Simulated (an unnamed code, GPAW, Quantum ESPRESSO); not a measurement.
# KRb3Cl4 (K on 25 % of the Rb sites, one arrangement): unfolded bands, part 2 of 8

Wanted: the spectral function A(k,E) of KRb3Cl4 (K on 25 % of the Rb sites, one arrangement) along the parent's path.

unnamed code, Quantum ESPRESSO 7.5 and GPAW 26.7.0; DFT, LDA, plane-wave PAW, default files, scalar-relativistic (the session's first sound run).

So far: Starting point; Relaxation; Effective bands.

The structure was built from a prototype and need not be the compound's stable phase.

### Step 3. Effective bands (continued)

This run's widths, added to any smearing of the DOS itself: Gaussian 0.45 eV, Lorentzian 0.2 eV plus 0.08 an eV of depth. The intensity by binding energy, zero at the valence-band maximum; values in % of the maximum within 13 eV:

```tsv
binding energy (eV)	21.2 eV	40.8 eV	1486.7 eV	5414.7 eV
-1	2.74	1.02	1.34	0.818
0	51.2	12.8	17.1	6.45
1	88.2	22.0	29.5	11.4
2	20.8	5.85	7.78	3.61
3	2.29	1.58	1.94	1.52
4	0.906	1.73	2.00	1.87
5	0.493	2.59	2.87	2.82
6	0.312	4.95	5.27	5.25
7	0.215	14.4	14.8	14.8
8	-	80.2	80.1	80.2
9	-	56.1	56.8	56.5
10	-	14.4	17.1	15.2
11	-	18.2	27.2	18.9
12	-	16.5	29.6	31.7
13	-	14.5	27.5	32.1
14	-	4.26	7.74	8.93
15	-	1.98	3.55	4.17
16	-	1.21	2.27	2.81
17	-	0.846	1.77	2.39
18	-	0.647	1.61	2.39
19	-	0.534	1.69	2.76
20	-	0.480	2.05	3.63
21	-	0.488	2.91	5.49
22	-	0.611	5.03	9.92
23	-	1.05	10.9	22.2
24	-	1.91	22.2	45.5
25	-	1.38	16.4	33.1
26	-	0.645	8.77	16.3
27	-	-	7.78	12.6
```

Maxima picked by a test of local sharpness, so broad peaks and shoulders can be missing; peaks within 0.45 eV of a curve's cut are left out. Valence peaks, by row:

```tsv
photon energy (eV)	binding energy (eV)	height (% of the maximum within 13 eV)	main shell	its share (%)
21.2	1.128	89.6	Cl 3p	99.91
21.2	0.4282	100	Cl 3p	99.95
40.8	12.48	19.72	Cl 3s	76.84
40.8	11.08	18.38	K 3p	60.39
40.8	8.378	100	Rb 4p	98.11
40.8	1.178	22.35	Cl 3p	95.84
40.8	0.4282	24.58	Cl 3p	97.42
1487	24.23	22.96	Rb 4s	95.72
1487	12.53	37.39	Cl 3s	84.78
1487	11.13	27.74	K 3p	59.36
1487	8.378	100	Rb 4p	96.54
1487	1.178	30.05	Cl 3p	95.44
1487	0.4282	32.94	Cl 3p	97.29
5415	24.23	47.13	Rb 4s	97.36
5415	12.53	43.4	Cl 3s	90.22
5415	8.378	100	Rb 4p	96.69
5415	1.178	11.71	Cl 3p	85.52
5415	0.4282	12.22	Cl 3p	91.61
```

Shapes are the site's partial DOS without matrix elements, which overweights lines from ligand s bands. Table of intensity by emission energy less the core level's binding energy, zero at the valence-band maximum; read off at these points; values in % of the unpolarised maximum:

```tsv
emission energy less the core level's binding energy (eV)	Cl K-beta	Cl K-beta, E along x	Cl K-beta, E along y	Cl K-beta, E along z	Cl L2,3
-27.0	0.0566	0.0563	0.0563	0.0570	0.168
-26.0	0.0682	0.0682	0.0682	0.0682	0.195
-25.0	0.0939	0.0942	0.0942	0.0933	0.230
-24.0	0.112	0.112	0.112	0.111	0.273
-23.0	0.0910	0.0910	0.0910	0.0909	0.321
-22.0	0.0798	0.0799	0.0799	0.0798	0.388
-21.0	0.0797	0.0797	0.0797	0.0796	0.483
-20.0	0.0846	0.0846	0.0846	0.0845	0.620
-19.0	0.0926	0.0926	0.0926	0.0926	0.824
-18.0	0.104	0.104	0.104	0.104	1.15
-17.0	0.118	0.118	0.118	0.118	1.71
-16.0	0.137	0.137	0.137	0.137	2.82
-15.0	0.163	0.163	0.163	0.162	5.48
-14.0	0.203	0.204	0.204	0.203	14.7
-13.0	0.284	0.285	0.285	0.284	68.2
-12.0	0.392	0.390	0.390	0.395	61.5
-11.0	0.565	0.563	0.563	0.571	17.5
-10.0	0.669	0.672	0.672	0.664	6.25
-9.0	1.46	1.48	1.48	1.42	5.05
-8.0	1.55	1.54	1.54	1.59	4.43
-7.0	0.994	0.989	0.989	1.00	1.54
-6.0	1.14	1.14	1.14	1.14	0.956
-5.0	1.67	1.67	1.67	1.67	0.685
-4.0	2.95	2.95	2.95	2.94	0.524
-3.0	6.95	6.96	6.96	6.93	0.422
-2.0	33.4	33.5	33.5	33.2	0.501
-1.0	96.1	95.5	95.5	97.3	1.11
-0.6	99.2	98.9	98.9	99.9	0.821
-0.5	99.7	99.6	99.6	100	0.768
0.0	61.0	61.3	61.3	60.4	0.310
1.0	9.03	9.05	9.05	9.00	0.207
```

Sums over each group's atoms; left-over states aren't shared out by site; the window's lower edge cuts through K 3s, whose entries are artefacts of the cut. Site centres, by row:

```tsv
group	element	shell	occupied states	centre of occupied part (eV)	centre up to the window's top (eV)
K1	K	3s	2.597	-27.33	-27.33
K1	K	4s	0.6166	-9.278	3.048
K1	K	3p	11.83	-11.12	-11.12
Rb3	Rb	4s	7.718	-24.15	-24.15
Rb3	Rb	5s	1.291	-9.778	2.662
Rb3	Rb	4p	23.37	-8.372	-8.372
Rb7	Rb	4s	3.859	-24.35	-24.35
Rb7	Rb	5s	0.6646	-10.23	2.534
Rb7	Rb	4p	11.73	-8.547	-8.547
Cl9	Cl	3s	15.18	-12.29	-11.47
Cl9	Cl	3p	46.24	-1.02	-0.9001
```

Electrostatic potential energy in the ac plane at fractional y = 0.000, with atoms of K and Rb within 0.2 Å of it. With pseudopotentials it is smooth inside the atoms' cores, unlike the true potential.

Ten even steps from '_' (-73 eV) to '@' (10 eV), each cell a mean:
```
--==##@@@@@@@@%%**..____--%%@@@@@@@@%%**--
++**%%@@@@@@@@@@%%++::--##%%@@@@@@@@@@##**
%%%%@@@@@@@@@@@@@@%%##%%%%@@@@@@@@@@@@@@%%
@@@@@@@@@@@@@@@@@@@@@@@@@@@@@@@@@@@@@@@@@@
@@@@@@@@@@@@@@@@@@@@@@@@@@@@@@@@@@@@@@@@@@
@@@@@@@@@@@@@@@@@@@@@@@@@@@@@@@@@@@@@@@@@@
@@@@@@@@@@@@@@@@@@@@@@@@@@@@@@@@@@@@@@@@@@
%%%%@@@@@@@@@@@@@@%%##%%%%@@@@@@@@@@@@@@%%
++**%%@@@@@@@@@@%%++::--**%%@@@@@@@@@@##**
--==##@@@@@@@@%%**..____--%%@@@@@@@@%%**--
--==##@@@@@@@@%%++______::##@@@@@@@@%%++--
==++##@@@@@@@@@@##::__..++%%@@@@@@@@%%**==
##%%@@@@@@@@@@@@%%##++**%%@@@@@@@@@@@@%%##
@@@@@@@@@@@@@@@@@@@@%%%%@@@@@@@@@@@@@@@@@@
@@@@@@@@@@@@@@@@@@@@@@@@@@@@@@@@@@@@@@@@@@
@@@@@@@@@@@@@@@@@@@@@@@@@@@@@@@@@@@@@@@@@@
@@@@@@@@@@@@@@@@@@@@@@@@@@@@@@@@@@@@@@@@@@
@@@@@@@@@@@@@@@@@@@@%%%%@@@@@@@@@@@@@@@@@@
####@@@@@@@@@@@@%%##++**%%@@@@@@@@@@@@%%##
==++##@@@@@@@@@@##::____++%%@@@@@@@@%%**==
--==##@@@@@@@@%%++______::##@@@@@@@@%%++--
```
Columns run along a (7.4 Å; values clipped at the 3rd and 97th percentile), rows up along c (7.4 Å). Atoms in or near the plane, at fractional coordinates: K at (0.00, 0.00), K at (0.00, 0.50), Rb at (0.50, 0.00), Rb at (0.50, 0.50).

ELF in the ac plane at fractional y = 0.000, with atoms of K and Rb within 0.2 Å of it. It is the smooth field of the valence electrons, not physical close to the nuclei.

Values, 11 rows by 16 columns, each cell a mean:
```
0.81 0.82 0.41 0.03 0.02 0.36 0.81 0.71 0.59 0.83 0.61 0.09 0.01 0.18 0.72 0.84
0.48 0.28 0.05 0.03 0.03 0.05 0.30 0.59 0.65 0.45 0.12 0.03 0.03 0.03 0.16 0.42
0.01 0.01 0.03 0.04 0.04 0.03 0.02 0.03 0.04 0.02 0.02 0.04 0.05 0.04 0.02 0.01
0.32 0.15 0.03 0.03 0.03 0.03 0.18 0.43 0.49 0.29 0.06 0.03 0.03 0.03 0.08 0.26
0.83 0.77 0.32 0.02 0.02 0.28 0.76 0.79 0.73 0.82 0.52 0.06 0.01 0.13 0.63 0.83
0.70 0.86 0.56 0.04 0.03 0.49 0.85 0.50 0.27 0.79 0.73 0.14 0.01 0.27 0.82 0.79
0.80 0.63 0.19 0.02 0.02 0.17 0.63 0.82 0.82 0.76 0.36 0.04 0.02 0.07 0.45 0.76
0.13 0.05 0.02 0.04 0.04 0.03 0.07 0.22 0.26 0.13 0.03 0.03 0.04 0.03 0.03 0.09
0.04 0.02 0.03 0.04 0.04 0.03 0.03 0.10 0.12 0.05 0.03 0.04 0.04 0.03 0.02 0.03
0.70 0.48 0.12 0.02 0.02 0.11 0.50 0.77 0.80 0.65 0.24 0.03 0.02 0.04 0.32 0.64
0.73 0.85 0.52 0.03 0.03 0.45 0.84 0.57 0.38 0.80 0.70 0.12 0.01 0.24 0.79 0.81
```
Columns run along a (7.4 Å), rows up along c (7.4 Å). Atoms in or near the plane, at fractional coordinates: K at (0.00, 0.00), K at (0.00, 0.50), Rb at (0.50, 0.00), Rb at (0.50, 0.50).

Valence density in the ac plane at fractional y = 0.000, with atoms of K and Rb within 0.2 Å of it. It is the smooth field of the valence electrons, not physical close to the nuclei.

Values in e/Å³, 11 rows by 16 columns, each cell a mean:
```
3.1 1.5 0.3 0.0 0.0 0.2 0.9 1.8 1.8 1.4 0.4 0.1 0.0 0.1 0.8 2.6
0.4 0.2 0.1 0.0 0.0 0.1 0.2 0.4 0.5 0.3 0.1 0.0 0.0 0.0 0.1 0.3
0.0 0.0 0.0 0.0 0.1 0.0 0.0 0.0 0.0 0.0 0.0 0.0 0.1 0.0 0.0 0.0
0.2 0.1 0.0 0.0 0.0 0.0 0.1 0.2 0.3 0.1 0.1 0.0 0.0 0.0 0.1 0.1
2.4 1.1 0.2 0.0 0.0 0.1 0.7 1.6 1.7 1.1 0.3 0.1 0.0 0.1 0.6 2.0
4.0 2.2 0.4 0.0 0.0 0.2 1.2 1.9 1.6 1.7 0.5 0.1 0.0 0.1 1.2 3.6
1.4 0.6 0.1 0.0 0.0 0.1 0.5 1.1 1.3 0.7 0.2 0.0 0.0 0.1 0.3 1.1
0.1 0.0 0.0 0.0 0.0 0.0 0.1 0.1 0.1 0.1 0.0 0.0 0.0 0.0 0.0 0.1
0.0 0.0 0.0 0.0 0.0 0.0 0.0 0.1 0.1 0.0 0.0 0.0 0.1 0.0 0.0 0.0
0.9 0.4 0.1 0.0 0.0 0.1 0.3 0.8 0.9 0.5 0.1 0.0 0.0 0.1 0.2 0.7
3.7 2.0 0.3 0.0 0.0 0.2 1.1 1.9 1.7 1.6 0.5 0.1 0.0 0.1 1.1 3.3
```
Columns run along a (7.4 Å), rows up along c (7.4 Å). Atoms in or near the plane, at fractional coordinates: K at (0.00, 0.00), K at (0.00, 0.50), Rb at (0.50, 0.00), Rb at (0.50, 0.50).

Recipe: projected DOS times atomic cross section and asymmetry factor (unpolarised light, 90° from the beam), occupied states only, Fermi edge at 300 K, a Lorentzian width of 0.2 eV growing by 0.08 eV per eV of binding energy, and a resolution of 0.45 eV. Curves are cut 10 eV under the photon energy, above any shell that the free atom's threshold puts out of reach, or at the lower edge of the window: 7.2 eV at 21.2 eV, 26.3 eV at 40.8 eV, 27.4 eV at 1486.7 eV and 27.4 eV at 5414.7 eV. A star in tables and legends marks shells that hold the states left over by the projection (0.5 % of the filled ones), a stand-in for orbitals that the files don't project on. Matrix elements of the solid and inelastic losses aren't modelled, nor non-dipole terms, which matter above 3 keV.

Share of each shell in the spectrum's area (%), by photon energy:

```tsv
shell	21.2 eV	40.8 eV	1486.7 eV	5414.7 eV
K 3s	0.0	0.0	2.3	2.8
K 3p	0.0	7.5	7.7	2.8
Rb 4s	0.0	1.9	16.2	31.0
Rb 4p	0.0	63.1	42.5	39.1
Cl 3s	0.0	12.0	17.1	19.4
Cl 3p	99.9	15.2	13.9	4.5
```

The window's lower edge cuts through K 3s, so the shares at energies that reach it are artefacts of the cut.

Cross sections used, in Mb an electron:

```tsv
shell	21.2 eV	40.8 eV	1486.7 eV	5414.7 eV
K 3s	-	-	0.0019	9.8e-5
K 3p	-	0.19	8.2e-4	1.4e-5
Rb 4s	-	0.043	0.0017	1.3e-4
Rb 4p	-	0.44	0.0014	5.6e-5
Cl 3s	-	0.19	0.0012	5.8e-5
Cl 3p	2.7	0.12	3.8e-4	5.6e-6
```

States with weight above 0.08 nearest the zero at Γ of the zone, within the window kept, -2.1 to 7.5 eV (levels that the program groups as degenerate share a row):

```tsv
E (eV)	weight, total
-0.12	0.99
-0.11	1.95
5.22	0.96
5.77	0.90
5.79	0.98
5.97	0.12
```

States with weight above 0.08 nearest the zero at X of the zone, within the window kept, -2.1 to 7.5 eV (levels that the program groups as degenerate share a row):

```tsv
E (eV)	weight, total
-2.12	0.49
-2.05	0.50
-0.32	0.50
-0.31	0.99
-0.29	0.49
7.40	0.50
7.47	0.49
```

States with weight above 0.08 nearest the zero at M of the zone, within the window kept, -2.1 to 7.5 eV (levels that the program groups as degenerate share a row):

```tsv
E (eV)	weight, total
-1.08	1.94
-0.01	0.99
5.77	0.10
5.97	0.86
6.91	0.99
```

States with weight above 0.08 nearest the zero at R of the zone, within the window kept, -2.1 to 7.5 eV (levels that the program groups as degenerate share a row):

```tsv
E (eV)	weight, total
-1.72	1.97
-1.72	0.99
```

The largest force component on a free atom is 0.009 eV/Å, so the atoms are at rest for these settings too.

Measured cost of this study's runs, whether or not they are used above (KRb3Cl4, 16 atoms), on shared hosts:

| program | run | level | k-mesh | cutoff | hardware | wall time |
| --- | --- | --- | --- | --- | --- | --- |
| unnamed code | SCF, states at listed k-points and DOS | LDA | 4×4×4 | 420 eV | 8 threads of Arm Neoverse N1 | 41 s |
| unnamed code | SCF and states at listed k-points (altered settings) | LDA | 4×4×4 | 600 eV | 8 threads of Arm Neoverse N1 | 32 s |
| unnamed code | relaxation of atoms | LDA | 4×4×4 | 420 eV | 4 threads of Arm Neoverse V1 | 16 s |

Each time is that of one step. Some steps read the files of earlier runs, which need not all be listed here.

[end of part 2 of 8]

[Logs are printed without paths, hosts, clocks, repeated set-up lines and the standing remarks that a program may print on its own settings, such as how far it seeks lower states.]

[Hosts, paths, dates, database ids (printed as entryN), source tags and the programs' standing remarks are cut or masked in the printed files.]

[Maps of the electrostatic potential energy from the unnamed code leave out the sawtooth potential of an applied field or a dipole correction, so their vacuum need not be flat; work functions include it.]
